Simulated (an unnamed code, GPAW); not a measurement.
**A 9-layer slab of Au(100): work function by functional and basis**

Wanted: work functions and dipole of a 9-layer slab of Au(100), with the cost of each level.

Method: unnamed-code plane waves; slab in vacuum with a dipole correction, relaxation, in the first sound run; inputs show where later runs differ, in GPAW 26.7.0 and the unnamed code.

### Step 1. The structure

The cell holds 9 atoms: 9 Au. Cell: a = 2.885 Å, b = 2.885 Å, c = 34.320 Å, α = 90.0°, β = 90.0°, γ = 90.0°. Vacuum lies along c.

### Step 2. Relaxing the atoms

The atoms are relaxed first, since the surface dipole, and with it the work function, follows the positions of the outer layers. The lowest 4 atoms are held at bulk positions and keep their forces.

Input file input.yaml:

```yaml
crystal:
  lattice:
    - [2.8849956672, 0.0, 0.0]
    - [0.0, 2.8849956672, 0.0]
    - [0.0, 0.0, 34.32]
  atoms:
    - { symbol: Au, position: [0.0, 0.0, 0.2622377622] }
    - { symbol: Au, position: [0.5, 0.5, 0.3216783217] }
    - { symbol: Au, position: [0.0, 0.0, 0.3811188811] }
    - { symbol: Au, position: [0.5, 0.5, 0.4405594406] }
    - { symbol: Au, position: [0.0, 0.0, 0.5] }
    - { symbol: Au, position: [0.5, 0.5, 0.5594405594] }
    - { symbol: Au, position: [0.0, 0.0, 0.6188811189] }
    - { symbol: Au, position: [0.5, 0.5, 0.6783216783] }
    - { symbol: Au, position: [0.0, 0.0, 0.7377622378] }
kpoints:
  mp_grid: { grid: [11, 11, 1] }
hamiltonian:
  xc: pbe
scf:
  occupations: { method: fermi_dirac, width: 0.1 }
efield:
  axis: 3
  dipole_correction: true
  ramp_width: 0.05
relax:
  f_tol: 0.02
  max_steps: 60
  constraints: [{ sites: [0, 1, 2, 3] }]
output:
  write_potential: true
  write_density: true
  volumetric_format: npy
```

The run is started by

```sh
$ dft run input.yaml --threads 4 --pin off --max-ram 8192MiB --backend cpu --events-out ev --progress --plain --runs-dir out
```

Numbers of over 12 decimals in the logs are rounded to 6 here.

The program printed:

```text
Engine: dft, aarch64-unknown-linux-gnu
Pseudopotentials: kind: paw
Pseudopotential: Au, paw, valence charge 19, recommended cutoff 420 eV (normal), Au.paw
Functional definition: PBE
  parameter kappa = 0.804
  parameter beta = 0.066725
  exchange = pbe_x(kappa = kappa, mu = beta*pi^2/3)
  correlation = pbe_c(beta = beta)
Crystal: 9 atoms, lattice volume = 285.652 Å³
Basis set: ecut = 420 eV, 5567 PW (Γ), exchange–correlation on 40×40×480 points (8 copies of the dense FFT grid, shifted against one another)
Bands: 103, of which v1, the nominal top of the filled ones, is band 86 counted from 1 (85 counted from 0)
Symmetry: 8 space group operations
k-points: 21 of 121
Non-local potential: Au, projectors of the file, l = 0: 3, l = 1: 2, l = 2: 2, l = 3: 1
PAW form: soft (Blöchl's): semilocal exchange-correlation on the pseudo side does not see the compensation charge
PAW one-centre angular grid: Au, 590 points (default); XC on 64 Gauss nodes
Initial density: superposition of atomic densities (neutral atoms: chi_scale 0, normalization atom), corrected by the library's trained network
Initial wavefunctions: pseudopotential atomic-orbital guess
Functional: x = pbe(κ = 0.804, μ = 0.219515), c = pbe(β = 0.066725)
SCF iter   1: F=—  HF=-118342.998482 eV  |F-HF|=—  |Δ(HF+E_count)|=         —  Δρ=4.04e-3  dr2=2.18e0  ethr=1.77e-3  p=0.000 e·Å  D=9.56e-14 V/Å  ΔV_dip=-0.00 eV  dr2_dipole=1.16e-11  V_vac-E_F(+/−)=4.58/4.58 eV  ⟨swp⟩=6.8  Hψ=8586  notcnv=0  defer=80
efield: sawtooth ramp at fractional position 0.9750 (placed from the atoms, in the widest stretch of the axis that holds none; the zero of the levels goes with the place), width 0.0500; the density the first Hamiltonian is built on has a dipole p = 0.000 e·Å; the dipole correction subtracts the counter field D = 9.56e-14 V/Å, which shifts the + side's vacuum level by -0.00 eV against the − side's; the planar-averaged density in the ramp window peaks in size at 6.8e-6 e/Å³
preconditioner: auto → LDOS  [metal: Δε(μ)=0.042 eV  Ē_g=9.528 eV  σ=0.100 eV  W_gap=0.10  n_scr=78 (ndim 8)  ℏωp=21.9 eV  f_vac=0.436  D(μ)=3.04/eV (n_scr^D=14)  β→1.0]
SCF iter   2: F=—  HF=-118342.936690 eV  |F-HF|=—  |Δ(HF+E_count)|=   6.18e-2  Δρ=1.56e-3  dr2=4.74e-2  ethr=1.28e-3  p=-0.000 e·Å  D=-9.04e-6 V/Å  ΔV_dip=0.00 eV  dr2_dipole=1.21e-9  V_vac-E_F(+/−)=5.12/5.12 eV  ⟨swp⟩=1.5  Hψ=2543  notcnv=0  defer=135
SCF iter   3: F=—  HF=-118342.938794 eV  |F-HF|=—  |Δ(HF+E_count)|=   2.10e-3  Δρ=1.35e-3  dr2=1.68e-2  ethr=2.77e-5  p=0.000 e·Å  D=1.64e-6 V/Å  ΔV_dip=-0.00 eV  dr2_dipole=1.62e-9  V_vac-E_F(+/−)=5.05/5.05 eV  ⟨swp⟩=2.0  Hψ=3105  notcnv=0  defer=139
SCF iter   4: F=—  HF=-118342.936094 eV  |F-HF|=—  |Δ(HF+E_count)|=   2.70e-3  Δρ=4.60e-4  dr2=1.39e-3  ethr=9.82e-6  p=-0.000 e·Å  D=-5.52e-7 V/Å  ΔV_dip=0.00 eV  dr2_dipole=4.13e-11  V_vac-E_F(+/−)=5.12/5.12 eV  ⟨swp⟩=2.0  Hψ=3118  notcnv=0  defer=139
SCF iter   5: F=—  HF=-118342.935488 eV  |F-HF|=—  |Δ(HF+E_count)|=   6.06e-4  Δρ=6.46e-5  dr2=1.85e-5  ethr=8.12e-7  p=-0.000 e·Å  D=-4.40e-7 V/Å  ΔV_dip=0.00 eV  dr2_dipole=4.09e-12  V_vac-E_F(+/−)=5.12/5.12 eV  ⟨swp⟩=2.8  Hψ=3358  notcnv=0  defer=139
SCF iter   6: F=-118342.935491 eV  HF=-118342.935491 eV  |F-HF|=4.90e-7  |Δ(HF+E_count)|=   3.04e-6  Δρ=1.88e-5  dr2=1.27e-6  ethr=5.85e-9  p=-0.000 e·Å  D=-6.01e-8 V/Å  ΔV_dip=0.00 eV  dr2_dipole=9.58e-13  V_vac-E_F(+/−)=5.12/5.12 eV  ⟨swp⟩=13.2  Hψ=21391  notcnv=0
SCF 1 converged in 6 iterations: F = -118342.935491 eV  dr2 = 1.27e-6
  Residual-converged pass: ⟨swp⟩=1.0  Hψ=2247  notcnv=0  max |occ|·‖R‖ = 7.0e-9 eV (tolerance 1.0e-8 eV)  dr2=1.27e-6  dr2_onsite=7.70e-8  max |Δocc| = 1.0e-11
  greatest PAW one-centre occupation: 1.000 electrons in one spin orbital (limit 2), on the Au atom at site 6 (counted from 0), in its partial waves of l = 0
relax step   1: F+E_penalty+E_count = -118342.93549055 eV  Δ(F+E_penalty+E_count) = +0.000e0 eV  max|allowed force component| = 3.234e-1 eV/Å  Δτ_max = 0.0000 Å  (6 SCF iters, dr2 threshold 1.00e-5 eV, accepted)
Initial density: handed on by an earlier stage of this run
Initial wavefunctions: those handed on with the density
iter 1 solved again at ethr=6.53e-5 eV; its pass at ethr=3.10e-3 eV (dr2=1.12e-1 eV) is discarded
SCF iter   1: F=—  HF=-118343.018223 eV  |F-HF|=—  |Δ(HF+E_count)|=         —  Δρ=5.26e-3  dr2=1.11e-1  ethr=6.53e-5  p=-0.000 e·Å  D=-1.08e-5 V/Å  ΔV_dip=0.00 eV  dr2_dipole=4.40e-3  V_vac-E_F(+/−)=5.14/5.14 eV  ⟨swp⟩=2.0  Hψ=8637  notcnv=0  defer=128
efield: sawtooth ramp at fractional position 0.9750 (handed on by an earlier solve), width 0.0500; the density the first Hamiltonian is built on has a dipole p = -0.000 e·Å; the dipole correction subtracts the counter field D = -1.08e-5 V/Å, which shifts the + side's vacuum level by +0.00 eV against the − side's; the planar-averaged density in the ramp window peaks in size at 1.6e-5 e/Å³
preconditioner: auto → LDOS  [metal: Δε(μ)=0.070 eV  Ē_g=9.580 eV  σ=0.100 eV  W_gap=0.17  n_scr=78 (ndim 8)  ℏωp=21.9 eV  f_vac=0.431  D(μ)=3.03/eV (n_scr^D=14)  β→1.0]
SCF iter   2: F=—  HF=-118343.016008 eV  |F-HF|=—  |Δ(HF+E_count)|=   2.21e-3  Δρ=3.59e-3  dr2=1.01e-1  ethr=6.47e-5  p=0.007 e·Å  D=4.59e-3 V/Å  ΔV_dip=-0.16 eV  dr2_dipole=2.59e-2  V_vac-E_F(+/−)=4.96/5.12 eV  ⟨swp⟩=2.3  Hψ=3449  notcnv=0  defer=128
SCF iter   3: F=—  HF=-118342.996341 eV  |F-HF|=—  |Δ(HF+E_count)|=   1.97e-2  Δρ=6.81e-4  dr2=4.54e-3  ethr=5.90e-5  p=-0.001 e·Å  D=-6.26e-4 V/Å  ΔV_dip=0.02 eV  dr2_dipole=2.11e-3  V_vac-E_F(+/−)=5.14/5.12 eV  ⟨swp⟩=2.0  Hψ=3254  notcnv=0  defer=128
SCF iter   4: F=—  HF=-118342.995857 eV  |F-HF|=—  |Δ(HF+E_count)|=   4.84e-4  Δρ=4.05e-4  dr2=1.15e-3  ethr=2.65e-6  p=-0.000 e·Å  D=-1.91e-4 V/Å  ΔV_dip=0.01 eV  dr2_dipole=4.02e-4  V_vac-E_F(+/−)=5.12/5.12 eV  ⟨swp⟩=2.6  Hψ=3530  notcnv=0  defer=152
SCF iter   5: F=—  HF=-118342.995640 eV  |F-HF|=—  |Δ(HF+E_count)|=   2.17e-4  Δρ=5.93e-5  dr2=4.46e-5  ethr=6.72e-7  p=-0.001 e·Å  D=-8.32e-4 V/Å  ΔV_dip=0.03 eV  dr2_dipole=2.76e-5  V_vac-E_F(+/−)=5.14/5.12 eV  ⟨swp⟩=2.1  Hψ=3092  notcnv=0  defer=152
SCF iter   6: F=-118342.995632 eV  HF=-118342.995635 eV  |F-HF|=3.70e-6  |Δ(HF+E_count)|=   4.73e-6  Δρ=2.58e-5  dr2=3.39e-6  ethr=3.82e-9  p=-0.001 e·Å  D=-8.74e-4 V/Å  ΔV_dip=0.03 eV  dr2_dipole=1.26e-6  V_vac-E_F(+/−)=5.15/5.12 eV  ⟨swp⟩=13.6  Hψ=20634  notcnv=0
SCF 2 converged in 6 iterations: F = -118342.995632 eV  dr2 = 3.39e-6
  Residual-converged pass: ⟨swp⟩=1.0  Hψ=2247  notcnv=0  max |occ|·‖R‖ = 6.9e-9 eV (tolerance 1.0e-8 eV)  dr2=3.39e-6  dr2_onsite=1.01e-7  max |Δocc| = 2.1e-11
relax step   2: F+E_penalty+E_count = -118342.99563155 eV  Δ(F+E_penalty+E_count) = -6.014e-2 eV  max|allowed force component| = 1.560e-1 eV/Å  Δτ_max = 0.1948 Å  (6 SCF iters, dr2 threshold 6.54e-6 eV, accepted)
SCF iter   1: F=—  HF=-118343.083197 eV  |F-HF|=—  |Δ(HF+E_count)|=         —  Δρ=7.45e-3  dr2=2.22e-1  ethr=1.25e-3  p=-0.001 e·Å  D=-8.57e-4 V/Å  ΔV_dip=0.03 eV  dr2_dipole=1.20e-2  V_vac-E_F(+/−)=5.16/5.13 eV  ⟨swp⟩=7.0  Hψ=6708  notcnv=0  defer=106
efield: sawtooth ramp at fractional position 0.9750 (handed on by an earlier solve), width 0.0500; the density the first Hamiltonian is built on has a dipole p = -0.001 e·Å; the dipole correction subtracts the counter field D = -8.57e-4 V/Å, which shifts the + side's vacuum level by +0.03 eV against the − side's; the planar-averaged density in the ramp window peaks in size at 1.6e-5 e/Å³
preconditioner: auto → LDOS  [metal: Δε(μ)=0.024 eV  Ē_g=9.502 eV  σ=0.100 eV  W_gap=0.06  n_scr=78 (ndim 8)  ℏωp=21.9 eV  f_vac=0.425  D(μ)=3.02/eV (n_scr^D=14)  β→1.0]
SCF iter   2: F=—  HF=-118343.071308 eV  |F-HF|=—  |Δ(HF+E_count)|=   1.19e-2  Δρ=4.81e-3  dr2=1.48e-1  ethr=1.30e-4  p=0.007 e·Å  D=4.16e-3 V/Å  ΔV_dip=-0.14 eV  dr2_dipole=4.05e-2  V_vac-E_F(+/−)=4.98/5.12 eV  ⟨swp⟩=2.4  Hψ=4051  notcnv=0  defer=153
SCF iter   3: F=—  HF=-118343.039760 eV  |F-HF|=—  |Δ(HF+E_count)|=   3.15e-2  Δρ=9.57e-4  dr2=4.26e-3  ethr=8.63e-5  p=-0.002 e·Å  D=-1.46e-3 V/Å  ΔV_dip=0.05 eV  dr2_dipole=4.09e-4  V_vac-E_F(+/−)=5.17/5.12 eV  ⟨swp⟩=2.0  Hψ=3353  notcnv=0  defer=153
SCF iter   4: F=—  HF=-118343.038938 eV  |F-HF|=—  |Δ(HF+E_count)|=   8.22e-4  Δρ=4.16e-4  dr2=1.04e-3  ethr=2.49e-6  p=-0.001 e·Å  D=-4.37e-4 V/Å  ΔV_dip=0.01 eV  dr2_dipole=3.65e-4  V_vac-E_F(+/−)=5.13/5.12 eV  ⟨swp⟩=3.0  Hψ=4062  notcnv=0  defer=153
SCF iter   5: F=—  HF=-118343.038476 eV  |F-HF|=—  |Δ(HF+E_count)|=   4.62e-4  Δρ=2.11e-4  dr2=2.51e-4  ethr=6.10e-7  p=-0.001 e·Å  D=-8.19e-4 V/Å  ΔV_dip=0.03 eV  dr2_dipole=1.09e-4  V_vac-E_F(+/−)=5.14/5.11 eV  ⟨swp⟩=2.0  Hψ=2853  notcnv=0  defer=151
SCF iter   6: F=—  HF=-118343.038438 eV  |F-HF|=—  |Δ(HF+E_count)|=   3.83e-5  Δρ=4.07e-5  dr2=1.97e-5  ethr=1.47e-7  p=-0.002 e·Å  D=-1.03e-3 V/Å  ΔV_dip=0.04 eV  dr2_dipole=1.30e-5  V_vac-E_F(+/−)=5.15/5.11 eV  ⟨swp⟩=2.0  Hψ=3141  notcnv=0  defer=151
SCF iter   7: F=-118343.038436 eV  HF=-118343.038436 eV  |F-HF|=4.38e-7  |Δ(HF+E_count)|=   2.14e-6  Δρ=9.14e-6  dr2=3.86e-7  ethr=8.90e-10  p=-0.002 e·Å  D=-1.10e-3 V/Å  ΔV_dip=0.04 eV  dr2_dipole=2.64e-7  V_vac-E_F(+/−)=5.15/5.11 eV  ⟨swp⟩=11.3  Hψ=19195  notcnv=0
SCF 3 converged in 7 iterations: F = -118343.038436 eV  dr2 = 3.86e-7
relax step   3: F+E_penalty+E_count = -118343.03843555 eV  Δ(F+E_penalty+E_count) = -4.280e-2 eV  max|allowed force component| = 7.197e-2 eV/Å  Δτ_max = 0.1971 Å  (7 SCF iters, dr2 threshold 1.52e-6 eV, accepted)
[...]
relax step   4: F+E_penalty+E_count = -118343.04370668 eV  Δ(F+E_penalty+E_count) = -5.271e-3 eV  max|allowed force component| = 5.963e-3 eV/Å  Δτ_max = 0.0999 Å  (7 SCF iters, dr2 threshold 1.10e-6 eV, accepted)
iter 1 solved again at ethr=6.11e-11 eV; its pass at ethr=3.10e-3 eV (dr2=1.04e-7 eV) is discarded
SCF iter   1: F=—  HF=-118343.043759 eV  |F-HF|=—  |Δ(HF+E_count)|=         —  Δρ=5.52e-6  dr2=1.04e-7  ethr=6.11e-11  p=-0.002 e·Å  D=-1.15e-3 V/Å  ΔV_dip=0.04 eV  dr2_dipole=2.53e-10  V_vac-E_F(+/−)=5.15/5.11 eV  ⟨swp⟩=1.0  Hψ=5212  notcnv=0  defer=150
efield: sawtooth ramp at fractional position 0.9750 (handed on by an earlier solve), width 0.0500; the density the first Hamiltonian is built on has a dipole p = -0.002 e·Å; the dipole correction subtracts the counter field D = -1.15e-3 V/Å, which shifts the + side's vacuum level by +0.04 eV against the − side's; the planar-averaged density in the ramp window peaks in size at 1.3e-5 e/Å³
SCF iter   2: F=-118343.043707 eV  HF=-118343.043707 eV  |F-HF|=3.20e-8  |Δ(HF+E_count)|=   5.24e-5  Δρ=4.14e-6  dr2=5.01e-8  ethr=5.85e-11  p=-0.002 e·Å  D=-1.15e-3 V/Å  ΔV_dip=0.04 eV  dr2_dipole=9.84e-13  V_vac-E_F(+/−)=5.15/5.11 eV  ⟨swp⟩=9.0  Hψ=16494  notcnv=0
SCF 5 converged in 2 iterations: F = -118343.043707 eV  dr2 = 5.01e-8
relax step   5: F+E_penalty+E_count = -118343.04370672 eV  Δ(F+E_penalty+E_count) = -4.302e-8 eV  max|allowed force component| = 5.965e-3 eV/Å  Δτ_max = 0.0000 Å  (2 SCF iters, accepted)
NSCF: frozen V_eff on 21 k-points
the band table was solved once a step of the walk had ended and its energy, with any forces and stress, was formed, with the checks that follow a solve (11625 applications of the Hamiltonian). They found nothing against the state; the energy, forces and stress were not computed again (output.eigenvalues in the input reference)
WARN: The output density's exchange-correlation potential varies sharply where the density is thin. Do not read a vacuum level from v_tot or v_xc, or from such a field of the output density. On a cell that repeats whose density bears no net charge and no dipole along the vacuum's axis use v_es (v_loc + v_h of the components); under efield.dipole_correction with no amplitude use v_es + v_field, which holds any externa [...]
SCF converged after 2 iterations
Free energy (F): -118343.043707 eV
Harris-Foulkes:  -118343.043707 eV  (|F-HF|=3.20e-8)
Internal energy: -118342.950830 eV  (E = F + TS)
E sigma→0 (E₀):  -118342.997268 eV
Entropy (-TS):   -0.092877 eV (-10.320 meV/atom)
Fermi energy:    8.635788 eV
Dipole field:    D = -0.001146 V/Å  (p = -0.001809 e·Å, saw-weighted, corrected)
Work function:   Φ+ = 5.1504 eV   Φ− = 5.1111 eV
Levels:          The Fermi level and band energies are counted from a zero that moves with the ramp; work functions are not
--- Per-component energies (eV) ---
  E_band       = -3865.453141
  E_kinetic    = 5440.603137
  E_local      = -383270.737112  (includes V_loc(G=0)·N_el)
  E_nonlocal   = 669.547846
  E_hartree    = 189511.922321
  E_xc         = -2049.145920
  E_vxc        = -2472.932688  (∫ρ·V_xc dr)
  E_paw        = -87361.517467  (= ΣΔE_a)
  E_vpaw       = -3255.847036  (= ΣTr[D̂ρ^β])
  E_aug_tail   = 0.013043  (compensation charges beyond the density's cutoff)
  E_efield     = 0.000001  (sawtooth field / dipole correction)
  E_vefield    = 0.033762  (∫n·V_field dr)
  E_ewald      = 158716.363320
  E_smearing   = -0.092877  (= −TS)
  E_closure    = -0.000000  (closes the sum)
  Σ components = -118343.043707   (vs F -118343.043707, Δ=0.00e0)
--- Forces (eV/Å), atoms counted from 1 ---
  atom   1  Au     0.00000000     0.00000000    -0.32685133
  atom   2  Au     0.00000000     0.00000000    -0.14484979
  atom   3  Au    -0.00000000     0.00000000     0.00857600
  atom   4  Au    -0.00000000     0.00000000     0.45731043
  atom   5  Au    -0.00000000     0.00000000    -0.00192516
  atom   6  Au    -0.00000000     0.00000000     0.00259285
  atom   7  Au    -0.00000000     0.00000000     0.00320887
  atom   8  Au    -0.00000000     0.00000000     0.00596541
  atom   9  Au     0.00000000     0.00000000    -0.00411576
  max |Σ_I F_I| component: 8.85e-5 eV/Å
--- Band table (eV; the first three rows and the last of 21) ---
  k-point 0: bands = [... 82 lower, 6.8164, 6.8495, 6.8495, 6.8766, 6.9768, 6.9768, 7.6837, 9.2177, ... 13 higher]
  k-point 1: bands = [... 82 lower, 6.6713, 6.7248, 6.7676, 6.9203, 6.9731, 7.2108, 8.3201, 9.6835, ... 13 higher]
  k-point 2: bands = [... 82 lower, 6.6798, 6.7806, 6.9019, 6.9167, 7.0216, 8.0411, 9.2926, 10.6512, ... 13 higher]
  k-point 20: bands = [... 82 lower, 10.3694, 10.6458, 11.3392, 11.4293, 12.1663, 12.5332, 12.7986, 13.2379, ... 13 higher]
--- Relaxed structure (5 steps of the walk, 5 accepted, 0 SCFs on fresh bases) ---
  F+E_penalty+E_count = -118343.04370672 eV   max|allowed force component| = 5.965e-3 eV/Å
  atoms:
    - { symbol: Au, position: [0.0, 0.0, 0.2622377622] }
    - { symbol: Au, position: [0.5, 0.5, 0.3216783217] }
    - { symbol: Au, position: [0.0, 0.0, 0.3811188811] }
    - { symbol: Au, position: [0.5, 0.5, 0.4405594406] }
    - { symbol: Au, position: [0, 0.0, 0.503224] }
    - { symbol: Au, position: [0.5, 0.5, 0.565679] }
    - { symbol: Au, position: [0.0, 0.0, 0.628131] }
    - { symbol: Au, position: [0.5, 0.5, 0.690456] }
    - { symbol: Au, position: [0, 0.0, 0.752094] }
```

Wall time 86 s (4 threads of Arm Neoverse V1, shared host); peak memory 1.1 GiB; 5.6 min of CPU time.

Relaxation path:

```csv
step,energy less that of the first step (eV),largest force component (eV/Å)
1,0.0000,0.3234
2,-0.0601,0.1560
3,-0.1029,0.0720
4,-0.1082,0.0060
5,-0.1082,0.0060
```

The run keeps the 8 symmetry operations that it works with, so distortions that break them were not tested.

The atoms that moved most (Å):

```csv
atom,dx,dy,dz,length
Au9,0.000,0.000,0.492,0.492
Au8,0.000,0.000,0.416,0.416
Au7,0.000,0.000,0.317,0.317
Au6,0.000,0.000,0.214,0.214
Au5,0.000,0.000,0.111,0.111
```

This step gave:

```
free energy             : -118343.0437 eV
smearing term TS        : 0.09288 eV
symmetry operations     : 8
upper work function     : 5.150 eV
lower work function     : 5.111 eV
dipole along the normal : -0.001809 e·Å
dipole field            : -0.001146 V/Å
vacuum level above      : 13.79 eV
vacuum level below      : 13.75 eV
```

The electrostatic potential energy of an electron (with the applied field's), less the Fermi level, planar mean oscillates, so the rows of the table below give means over windows of 2.14 Å about each position, cut where the curve ends. Its maxima inside the range that stand out by 2 % of the span (Å: eV): 10.0: -1.45, 12.0: -1.77, 14.2: -1.82, 16.2: -0.611, 18.3: -0.633, 20.4: -0.625, 22.6: -0.625, 24.7: -0.639. Its minima: 9.0: -13.9, 11.0: -14.3, 13.0: -14.3, 15.2: -14.3, 17.3: -14.2, 19.4: -14.2, 21.6: -14.2, 23.7: -14.2, 25.7: -13.7.

Table of electrostatic potential energy of an electron (with the applied field's), less the Fermi level, planar mean by z; means over each step:

```csv
z (Å),"electrostatic potential energy of an electron (with the applied field's), less the Fermi level, planar mean (eV)"
1.07,5.11
3.21,5.11
5.35,5.10
7.49,2.17
9.63,-8.50
11.77,-8.90
13.91,-8.95
16.05,-7.98
18.19,-7.98
20.33,-7.98
22.47,-7.99
24.61,-8.02
26.75,-2.50
28.89,5.12
31.03,5.15
33.17,5.15
```

The valence density, planar mean oscillates, so the rows of the table below give means over windows of 2.14 Å about each position, cut where the curve ends. Its maxima inside the range that stand out by 2 % of the span (Å: e/Å³): 9.0: 2.05, 11.0: 2.05, 13.0: 2.03, 15.2: 2.05, 17.3: 2.05, 19.4: 2.05, 21.6: 2.05, 23.7: 2.04, 25.7: 2.02. Its minima: 10.0: 0.346, 12.0: 0.351, 14.2: 0.353, 16.2: 0.294, 18.3: 0.297, 20.4: 0.297, 22.6: 0.298, 24.7: 0.307.

The valence density, planar mean by z; means over each step:

```csv
z (Å),"valence density, planar mean (e/Å³)"
3.21,0
5.35,3.0e-4
7.49,0.181
9.63,1.13
11.77,1.14
13.91,1.15
16.05,1.06
18.19,1.06
20.33,1.06
22.47,1.07
24.61,1.09
26.75,0.654
28.89,0.00149
31.03,4.0e-6
```

The relaxation lowered the energy of the cell by 0.108 eV.

(Part 1 of 3 ends here.)

[Logs are printed without paths, hosts, clocks, repeated set-up lines and the standing remarks that a program may print on its own settings, such as how far it seeks lower states.]

[Hosts, paths, dates, database ids (printed as entryN), source tags and the programs' standing remarks are cut or masked in the printed files.]
